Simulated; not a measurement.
## Slab bands of 1T-PtTe2, 3 layers

Aim: the slab bands of 1T-PtTe2, 3 layers, with their weight on the outer layers.

Main program and level: unnamed code; plane-wave DFT, PBE-D3(BJ), built-in PAW, in the first sound run; inputs show where later runs differ.

### Step 1. The starting structure

The cell holds 9 atoms: 6 Te and 3 Pt. Cell: a = 4.020 Å, b = 4.020 Å, c = 31.945 Å, α = 90.0°, β = 90.0°, γ = 120.0°. Regions: layer 1: 1T-PtTe2, 3 atoms (2 Te and 1 Pt); layer 2: 1T-PtTe2, 3 atoms (2 Te and 1 Pt); layer 3: 1T-PtTe2, 3 atoms (2 Te and 1 Pt). Vacuum lies along c.

### Step 2. Relaxing the slab

The structure is relaxed first, because levels and dipoles at a surface follow the positions of the outer atoms.

File input.yaml:

```yaml
crystal:
  lattice:
    - [4.02, 0.0, 0.0]
    - [-2.01, 3.4814221232, 0.0]
    - [0.0, 0.0, 31.9449803267]
  atoms:
    - { symbol: Te, position: [0.6666666667, 0.3333333333, 0.2817344042] }
    - { symbol: Pt, position: [0.0, 0.0, 0.3200553979] }
    - { symbol: Te, position: [0.3333333333, 0.6666666667, 0.3583763915] }
    - { symbol: Te, position: [0.6666666667, 0.3333333333, 0.4616790064] }
    - { symbol: Pt, position: [0.0, 0.0, 0.5] }
    - { symbol: Te, position: [0.3333333333, 0.6666666667, 0.5383209936] }
    - { symbol: Te, position: [0.6666666667, 0.3333333333, 0.6416236085] }
    - { symbol: Pt, position: [0.0, 0.0, 0.6799446021] }
    - { symbol: Te, position: [0.3333333333, 0.6666666667, 0.7182655958] }
kpoints:
  mp_grid: { grid: [12, 12, 1] }
hamiltonian:
  xc: pbe
  dispersion: d3bj
scf:
  occupations: { method: fermi_dirac, width: 0.1 }
  convergence: { dr2_threshold: 1.0e-08 }
efield:
  axis: 3
  dipole_correction: true
  ramp_position: 0.97
  ramp_width: 0.06
relax:
  f_tol: 0.01
  max_steps: 60
output:
  write_potential: true
  write_density: true
  volumetric_format: npy
```

On the command line:

```
> dft run input.yaml --threads 8 --pin off --max-ram 12288MiB --backend cpu --events-out ev --progress --plain --runs-dir out
```

Numbers of over 12 decimals in the logs are rounded to 6 here.

What it wrote:

```text
Engine: dft, aarch64-unknown-linux-gnu
Pseudopotentials: kind: paw
Pseudopotential: Te, paw, valence charge 16, recommended cutoff 420 eV (normal), Te.paw
Pseudopotential: Pt, paw, valence charge 18, recommended cutoff 420 eV (normal), Pt.paw
Functional definition: PBE
  parameter kappa = 0.804
  parameter beta = 0.066725
  exchange = pbe_x(kappa = kappa, mu = beta*pi^2/3)
  correlation = pbe_c(beta = beta)
Crystal: 9 atoms, lattice volume = 447.080 Å³
Basis set: ecut = 420 eV, 8771 PW (Γ), exchange–correlation on 54×54×432 points (8 copies of the dense FFT grid, shifted against one another)
Bands: 90, of which v1, the nominal top of the filled ones, is band 75 counted from 1 (74 counted from 0)
Symmetry: 6 space group operations
k-points: 19 of 144 (time reversal used)
Non-local potential: Te, projectors of the file, l = 0: 2, l = 1: 2, l = 2: 2, l = 3: 2
Non-local potential: Pt, projectors of the file, l = 0: 3, l = 1: 2, l = 2: 2, l = 3: 1
PAW form: soft (Blöchl's): semilocal exchange-correlation on the pseudo side does not see the compensation charge
PAW one-centre angular grid: Te, 590 points (default); XC on 64 Gauss nodes
PAW one-centre angular grid: Pt, 590 points (default); XC on 64 Gauss nodes
Initial density: superposition of atomic densities (neutral atoms: chi_scale 0, normalization atom), corrected by the library's trained network
Initial wavefunctions: pseudopotential atomic-orbital guess
Functional: x = pbe(κ = 0.804, μ = 0.219515), c = pbe(β = 0.066725)
SCF iter   1: F=—  HF=-79455.215769 eV  |F-HF|=—  |Δ(HF+E_count)|=         —  Δρ=1.77e-3  dr2=5.30e-2  ethr=1.77e-3  p=0.000 e·Å  D=2.03e-13 V/Å  ΔV_dip=-0.00 eV  dr2_dipole=1.58e-7  V_vac-E_F(+/−)=4.21/4.21 eV  ⟨swp⟩=8.8  Hψ=7503  notcnv=0  defer=34
efield: sawtooth ramp at fractional position 0.9700 (set: `efield.ramp_position`, or a place that a band, a saddle search or an elastic batch's reference lends), width 0.0600; the density the first Hamiltonian is built on has a dipole p = 0.000 e·Å; the dipole correction subtracts the counter field D = 2.03e-13 V/Å, which shifts the + side's vacuum level by -0.00 eV against the − side's; the planar-averaged density in the ramp window peaks in size at 1.3e-5 e/Å³
preconditioner: auto → LDOS  [metal: Δε(μ)=0.114 eV  Ē_g=8.987 eV  σ=0.100 eV  W_gap=0.26  n_scr=112 (ndim 8)  ℏωp=14.3 eV  f_vac=0.469  D(μ)=2.19/eV (n_scr^D=8)  β→1.0]
SCF iter   2: F=—  HF=-79455.212011 eV  |F-HF|=—  |Δ(HF+E_count)|=   3.76e-3  Δρ=1.60e-3  dr2=2.87e-2  ethr=3.53e-5  p=0.000 e·Å  D=1.96e-6 V/Å  ΔV_dip=-0.00 eV  dr2_dipole=3.64e-8  V_vac-E_F(+/−)=4.22/4.22 eV  ⟨swp⟩=3.2  Hψ=4105  notcnv=0  defer=53
SCF iter   3: F=—  HF=-79455.206073 eV  |F-HF|=—  |Δ(HF+E_count)|=   5.94e-3  Δρ=3.56e-4  dr2=2.32e-3  ethr=1.91e-5  p=0.000 e·Å  D=2.32e-6 V/Å  ΔV_dip=-0.00 eV  dr2_dipole=7.23e-8  V_vac-E_F(+/−)=4.20/4.20 eV  ⟨swp⟩=2.0  Hψ=2950  notcnv=0  defer=53
SCF iter   4: F=—  HF=-79455.205819 eV  |F-HF|=—  |Δ(HF+E_count)|=   2.53e-4  Δρ=7.47e-5  dr2=5.17e-5  ethr=1.55e-6  p=0.000 e·Å  D=1.84e-6 V/Å  ΔV_dip=-0.00 eV  dr2_dipole=2.10e-8  V_vac-E_F(+/−)=4.21/4.21 eV  ⟨swp⟩=2.3  Hψ=2569  notcnv=0  defer=53
SCF iter   5: F=—  HF=-79455.205817 eV  |F-HF|=—  |Δ(HF+E_count)|=   2.23e-6  Δρ=2.96e-5  dr2=1.86e-5  ethr=3.44e-8  p=0.000 e·Å  D=2.84e-7 V/Å  ΔV_dip=-0.00 eV  dr2_dipole=6.27e-10  V_vac-E_F(+/−)=4.21/4.21 eV  ⟨swp⟩=2.8  Hψ=2876  notcnv=0  defer=53
SCF iter   6: F=—  HF=-79455.205836 eV  |F-HF|=—  |Δ(HF+E_count)|=   1.93e-5  Δρ=7.45e-6  dr2=4.02e-7  ethr=1.24e-8  p=0.000 e·Å  D=3.38e-7 V/Å  ΔV_dip=-0.00 eV  dr2_dipole=1.43e-10  V_vac-E_F(+/−)=4.21/4.21 eV  ⟨swp⟩=2.0  Hψ=2132  notcnv=0  defer=53
SCF iter   7: F=—  HF=-79455.206091 eV  |F-HF|=—  |Δ(HF+E_count)|=   2.54e-4  Δρ=2.86e-6  dr2=5.47e-8  ethr=2.68e-10  p=0.000 e·Å  D=9.07e-8 V/Å  ΔV_dip=-0.00 eV  dr2_dipole=1.39e-11  V_vac-E_F(+/−)=4.21/4.21 eV  ⟨swp⟩=2.0  Hψ=2392  notcnv=0  defer=53
SCF iter   8: F=-79455.206091 eV  HF=-79455.206091 eV  |F-HF|=8.12e-9  |Δ(HF+E_count)|=   9.46e-8  Δρ=8.75e-7  dr2=5.44e-9  ethr=6.67e-12  p=0.000 e·Å  D=4.25e-8 V/Å  ΔV_dip=-0.00 eV  dr2_dipole=5.31e-13  V_vac-E_F(+/−)=4.21/4.21 eV  ⟨swp⟩=9.7  Hψ=10862  notcnv=0
SCF 1 converged in 8 iterations: F = -79455.206091 eV  dr2 = 5.44e-9
  greatest PAW one-centre occupation: 1.000 electrons in one spin orbital (limit 2), on the Pt atom at site 7 (counted from 0), in its partial waves of l = 0
relax step   1: F+E_penalty+E_count = -79455.20609076 eV  Δ(F+E_penalty+E_count) = +0.000e0 eV  max|allowed force component| = 2.073e0 eV/Å  Δτ_max = 0.0000 Å  (8 SCF iters, accepted)
Initial density: handed on by an earlier stage of this run
Initial wavefunctions: those handed on with the density
iter 1 solved again at ethr=1.18e-4 eV; its pass at ethr=3.10e-3 eV (dr2=1.76e-1 eV) is discarded
SCF iter   1: F=—  HF=-79456.237487 eV  |F-HF|=—  |Δ(HF+E_count)|=         —  Δρ=7.37e-3  dr2=1.81e-1  ethr=1.18e-4  p=0.000 e·Å  D=4.25e-8 V/Å  ΔV_dip=-0.00 eV  dr2_dipole=1.24e-13  V_vac-E_F(+/−)=4.52/4.52 eV  ⟨swp⟩=1.3  Hψ=7139  notcnv=0  defer=46
efield: sawtooth ramp at fractional position 0.9700 (set: `efield.ramp_position`, or a place that a band, a saddle search or an elastic batch's reference lends), width 0.0600; the density the first Hamiltonian is built on has a dipole p = 0.000 e·Å; the dipole correction subtracts the counter field D = 4.25e-8 V/Å, which shifts the + side's vacuum level by -0.00 eV against the − side's; the planar-averaged density in the ramp window peaks in size at 3.1e-6 e/Å³
preconditioner: auto → LDOS  [metal: Δε(μ)=0.040 eV  Ē_g=8.463 eV  σ=0.100 eV  W_gap=0.10  n_scr=112 (ndim 8)  ℏωp=14.3 eV  f_vac=0.455  D(μ)=3.24/eV (n_scr^D=10)  β→1.0]
SCF iter   2: F=—  HF=-79456.240906 eV  |F-HF|=—  |Δ(HF+E_count)|=   3.42e-3  Δρ=3.47e-3  dr2=1.28e-1  ethr=1.18e-4  p=0.000 e·Å  D=2.19e-6 V/Å  ΔV_dip=-0.00 eV  dr2_dipole=1.40e-9  V_vac-E_F(+/−)=4.35/4.35 eV  ⟨swp⟩=3.0  Hψ=3204  notcnv=0  defer=46
SCF iter   3: F=—  HF=-79456.212433 eV  |F-HF|=—  |Δ(HF+E_count)|=   2.85e-2  Δρ=9.79e-4  dr2=7.49e-3  ethr=8.53e-5  p=-0.000 e·Å  D=-6.43e-7 V/Å  ΔV_dip=0.00 eV  dr2_dipole=1.94e-10  V_vac-E_F(+/−)=4.42/4.42 eV  ⟨swp⟩=2.3  Hψ=3108  notcnv=0  defer=46
SCF iter   4: F=—  HF=-79456.210585 eV  |F-HF|=—  |Δ(HF+E_count)|=   1.85e-3  Δρ=2.08e-4  dr2=1.67e-4  ethr=4.99e-6  p=0.000 e·Å  D=4.61e-7 V/Å  ΔV_dip=-0.00 eV  dr2_dipole=5.81e-11  V_vac-E_F(+/−)=4.40/4.40 eV  ⟨swp⟩=2.0  Hψ=3085  notcnv=0  defer=60
[...]
SCF iter   8: F=—  HF=-79456.330439 eV  |F-HF|=—  |Δ(HF+E_count)|=   2.71e-7  Δρ=1.95e-6  dr2=6.13e-8  ethr=6.76e-10  p=0.000 e·Å  D=8.46e-9 V/Å  ΔV_dip=-0.00 eV  dr2_dipole=3.81e-14  V_vac-E_F(+/−)=4.39/4.39 eV  ⟨swp⟩=1.4  Hψ=1663  notcnv=0  defer=57
SCF iter   9: F=-79456.330439 eV  HF=-79456.330439 eV  |F-HF|=3.09e-9  |Δ(HF+E_count)|=   4.00e-8  Δρ=6.25e-7  dr2=2.93e-9  ethr=6.67e-12  p=0.000 e·Å  D=8.80e-9 V/Å  ΔV_dip=-0.00 eV  dr2_dipole=9.33e-13  V_vac-E_F(+/−)=4.39/4.39 eV  ⟨swp⟩=9.0  Hψ=10728  notcnv=0
SCF 3 converged in 9 iterations: F = -79456.330439 eV  dr2 = 2.93e-9
relax step   3: F+E_penalty+E_count = -79456.33043878 eV  Δ(F+E_penalty+E_count) = -1.195e-1 eV  max|allowed force component| = 1.423e-1 eV/Å  Δτ_max = 0.1918 Å  (9 SCF iters, accepted)
[...]
relax step   4: F+E_penalty+E_count = -79456.42968654 eV  Δ(F+E_penalty+E_count) = -9.925e-2 eV  max|allowed force component| = 9.513e-2 eV/Å  Δτ_max = 0.1949 Å  (9 SCF iters, accepted)
[...]
relax step   5: F+E_penalty+E_count = -79456.47574010 eV  Δ(F+E_penalty+E_count) = -4.605e-2 eV  max|allowed force component| = 9.462e-2 eV/Å  Δτ_max = 0.1946 Å  (9 SCF iters, accepted)
SCF iter   1: F=—  HF=-79456.476931 eV  |F-HF|=—  |Δ(HF+E_count)|=         —  Δρ=1.03e-3  dr2=1.37e-3  ethr=9.06e-6  p=0.000 e·Å  D=6.65e-9 V/Å  ΔV_dip=-0.00 eV  dr2_dipole=1.06e-12  V_vac-E_F(+/−)=4.38/4.38 eV  ⟨swp⟩=3.2  Hψ=3348  notcnv=0  defer=60
efield: sawtooth ramp at fractional position 0.9700 (set: `efield.ramp_position`, or a place that a band, a saddle search or an elastic batch's reference lends), width 0.0600; the density the first Hamiltonian is built on has a dipole p = 0.000 e·Å; the dipole correction subtracts the counter field D = 6.65e-9 V/Å, which shifts the + side's vacuum level by -0.00 eV against the − side's; the planar-averaged density in the ramp window peaks in size at 3.8e-6 e/Å³
preconditioner: auto → LDOS  [metal: Δε(μ)=0.052 eV  Ē_g=8.660 eV  σ=0.100 eV  W_gap=0.13  n_scr=112 (ndim 8)  ℏωp=14.3 eV  f_vac=0.492  D(μ)=3.54/eV (n_scr^D=12)  β→1.0]
SCF iter   2: F=—  HF=-79456.476915 eV  |F-HF|=—  |Δ(HF+E_count)|=   1.58e-5  Δρ=2.19e-4  dr2=4.54e-4  ethr=9.15e-7  p=-0.000 e·Å  D=-7.93e-9 V/Å  ΔV_dip=0.00 eV  dr2_dipole=9.91e-13  V_vac-E_F(+/−)=4.38/4.38 eV  ⟨swp⟩=2.1  Hψ=3252  notcnv=0  defer=58
SCF iter   3: F=—  HF=-79456.476834 eV  |F-HF|=—  |Δ(HF+E_count)|=   8.09e-5  Δρ=1.06e-4  dr2=1.34e-4  ethr=3.03e-7  p=-0.000 e·Å  D=-1.78e-8 V/Å  ΔV_dip=0.00 eV  dr2_dipole=6.42e-14  V_vac-E_F(+/−)=4.38/4.38 eV  ⟨swp⟩=2.0  Hψ=2990  notcnv=0  defer=58
SCF iter   4: F=—  HF=-79456.476808 eV  |F-HF|=—  |Δ(HF+E_count)|=   2.66e-5  Δρ=3.10e-5  dr2=9.17e-6  ethr=8.90e-8  p=-0.000 e·Å  D=-3.93e-9 V/Å  ΔV_dip=0.00 eV  dr2_dipole=1.19e-13  V_vac-E_F(+/−)=4.38/4.38 eV  ⟨swp⟩=2.0  Hψ=2121  notcnv=0  defer=58
SCF iter   5: F=—  HF=-79456.477115 eV  |F-HF|=—  |Δ(HF+E_count)|=   3.07e-4  Δρ=6.78e-6  dr2=4.66e-7  ethr=6.12e-9  p=0.000 e·Å  D=8.61e-9 V/Å  ΔV_dip=-0.00 eV  dr2_dipole=4.70e-13  V_vac-E_F(+/−)=4.38/4.38 eV  ⟨swp⟩=2.0  Hψ=2901  notcnv=0  defer=58
SCF iter   6: F=—  HF=-79456.477115 eV  |F-HF|=—  |Δ(HF+E_count)|=   5.33e-8  Δρ=1.69e-6  dr2=2.41e-8  ethr=3.11e-10  p=0.000 e·Å  D=4.23e-9 V/Å  ΔV_dip=-0.00 eV  dr2_dipole=3.99e-15  V_vac-E_F(+/−)=4.38/4.38 eV  ⟨swp⟩=2.6  Hψ=3164  notcnv=0  defer=58
SCF iter   7: F=-79456.477115 eV  HF=-79456.477115 eV  |F-HF|=2.72e-9  |Δ(HF+E_count)|=   1.86e-8  Δρ=4.31e-7  dr2=1.03e-9  ethr=6.67e-12  p=0.000 e·Å  D=3.52e-9 V/Å  ΔV_dip=-0.00 eV  dr2_dipole=1.99e-13  V_vac-E_F(+/−)=4.38/4.38 eV  ⟨swp⟩=9.0  Hψ=10582  notcnv=0
SCF 6 converged in 7 iterations: F = -79456.477115 eV  dr2 = 1.03e-9
relax step   6: F+E_penalty+E_count = -79456.47711487 eV  Δ(F+E_penalty+E_count) = -1.375e-3 eV  max|allowed force component| = 4.080e-3 eV/Å  Δτ_max = 0.0160 Å  (7 SCF iters, accepted)
NSCF: frozen V_eff on 19 k-points
the band table was solved once a step of the walk had ended and its energy, with any forces and stress, was formed, with the checks that follow a solve (8677 applications of the Hamiltonian). They found nothing against the state; the energy, forces and stress were not computed again (output.eigenvalues in the input reference)
WARN: The output density's exchange-correlation potential varies sharply where the density is thin. Do not read a vacuum level from v_tot or v_xc, or from such a field of the output density. On a cell that repeats whose density bears no net charge and no dipole along the vacuum's axis use v_es (v_loc + v_h of the components); under efield.dipole_correction with no amplitude use v_es + v_field, which holds any externa [...]
SCF converged after 7 iterations
Free energy (F): -79456.477115 eV
Harris-Foulkes:  -79456.477115 eV  (|F-HF|=2.72e-9)
Internal energy: -79456.362775 eV  (E = F + TS)
E sigma→0 (E₀):  -79456.419945 eV
Entropy (-TS):   -0.114340 eV (-12.704 meV/atom)
Fermi energy:    4.550488 eV
Dipole field:    D = -0.000000 V/Å  (p = -0.000001 e·Å, saw-weighted, corrected)
Work function:   Φ+ = 4.3835 eV   Φ− = 4.3835 eV
Levels:          The Fermi level and band energies are counted from a zero that moves with the ramp; work functions are not
--- Per-component energies (eV) ---
  E_band       = -3469.459610
  E_kinetic    = 3002.657241
  E_local      = -226914.329772  (includes V_loc(G=0)·N_el)
  E_nonlocal   = -1264.437238
  E_hartree    = 113196.684950
  E_xc         = -1534.488462
  E_vxc        = -1538.018504  (∫ρ·V_xc dr)
  E_paw        = -56337.922244  (= ΣΔE_a)
  E_vpaw       = -3148.711763  (= ΣTr[D̂ρ^β])
  E_aug_tail   = -0.000413  (compensation charges beyond the density's cutoff)
  E_efield     = 0.000000  (sawtooth field / dipole correction)
  E_vefield    = 0.000000  (∫n·V_field dr)
  E_ewald      = 90399.850342
  E_disp       = -4.377179  (pairwise vdW)
  E_smearing   = -0.114340  (= −TS)
  E_closure    = 0.000000  (closes the sum)
  Σ components = -79456.477115   (vs F -79456.477115, Δ=0.00e0)
--- Forces (eV/Å), atoms counted from 1 ---
  atom   1  Te     0.00000000     0.00000000     0.00157107
  atom   2  Pt    -0.00000000     0.00000000     0.00407956
  atom   3  Te    -0.00000000     0.00000000    -0.00134666
  atom   4  Te     0.00000000     0.00000000     0.00277973
  atom   5  Pt    -0.00000000    -0.00000000    -0.00000036
  atom   6  Te    -0.00000000    -0.00000000    -0.00278090
  atom   7  Te     0.00000000     0.00000000     0.00134772
  atom   8  Pt     0.00000000    -0.00000000    -0.00407923
  atom   9  Te    -0.00000000     0.00000000    -0.00157117
  max |Σ_I F_I| component: 2.35e-7 eV/Å
--- Band table (eV; the first three rows and the last of 19) ---
  k-point 0: bands = [... 71 lower, 4.1187, 4.1187, 4.2791, 5.4700, 5.7274, 5.7274, 6.3068, 6.3068, ... 11 higher]
  k-point 1: bands = [... 71 lower, 3.8036, 4.0879, 4.7331, 4.9954, 5.5908, 5.7512, 5.9779, 6.1965, ... 11 higher]
  k-point 2: bands = [... 71 lower, 3.5789, 3.8967, 3.9201, 4.6071, 5.3240, 5.3662, 5.5433, 6.0734, ... 11 higher]
  k-point 18: bands = [... 71 lower, 2.3037, 2.3037, 2.7241, 2.7241, 4.5456, 4.5456, 5.5068, 5.5068, ... 11 higher]
--- Relaxed structure (6 steps of the walk, 6 accepted, 0 SCFs on fresh bases) ---
  F+E_penalty+E_count = -79456.47711487 eV   max|allowed force component| = 4.080e-3 eV/Å
  atoms:
    - { symbol: Te, position: [0.666667, 0.333333, 0.294878] }
    - { symbol: Pt, position: [-1.1042287224643113e-17, 0, 0.338830] }
    - { symbol: Te, position: [0.333333, 0.666667, 0.381338] }
    - { symbol: Te, position: [0.666667, 0.333333, 0.456923] }
    - { symbol: Pt, position: [0, 0, 0.500000] }
    - { symbol: Te, position: [0.333333, 0.666667, 0.543077] }
    - { symbol: Te, position: [0.666667, 0.333333, 0.618662] }
    - { symbol: Pt, position: [1.1042293525641536e-17, 0, 0.661170] }
    - { symbol: Te, position: [0.333333, 0.666667, 0.705122] }
```

Run time: 51 s. Hardware: 8 threads of Arm Neoverse V2, shared host; peak memory 2 GiB.

The steps of the relaxation:

| step | energy less that of the first step (eV) | largest force component (eV/Å) |
| --- | --- | --- |
| 1 | 0.0000 | 2.0729 |
| 2 | -1.0049 | 0.2645 |
| 3 | -1.1243 | 0.1423 |
| 4 | -1.2236 | 0.0951 |
| 5 | -1.2696 | 0.0946 |
| 6 | -1.2710 | 0.0041 |

Forces are held to the 6 operations that the run works with; a distortion that breaks them can't arise in this run.

The atoms that moved most (Å):

| atom | dx | dy | dz | length |
| --- | --- | --- | --- | --- |
| Te7 | 0.000 | 0.000 | -0.734 | 0.734 |
| Te3 | 0.000 | 0.000 | 0.734 | 0.734 |
| Pt8 | 0.000 | 0.000 | -0.600 | 0.600 |
| Pt2 | 0.000 | 0.000 | 0.600 | 0.600 |
| Te9 | 0.000 | 0.000 | -0.420 | 0.420 |
| Te1 | 0.000 | 0.000 | 0.420 | 0.420 |
| Te6 | 0.000 | 0.000 | 0.152 | 0.152 |
| Te4 | 0.000 | 0.000 | -0.152 | 0.152 |

Numbers from this step:

```yaml
energy_at_zero_smearing: -79456.4199 eV
work_function_upper_face: 4.384 eV
```

The relaxation took 6 steps and lowered the energy by 1.3 eV; the largest force on the free atoms ends at 0.0041 eV/Å.

The work function of the upper face is 4.38 eV.

[end of part 1 of 3]

[Logs are printed without paths, hosts, clocks, repeated set-up lines and the standing remarks that a program may print on its own settings, such as how far it seeks lower states.]

[Hosts, paths, dates, database ids (printed as entryN), source tags and the programs' standing remarks are cut or masked in the printed files.]

[Maps of the electrostatic potential energy from the program leave out the sawtooth potential of an applied field or a dipole correction, so their vacuum need not be flat; planar profiles and work functions include it.]
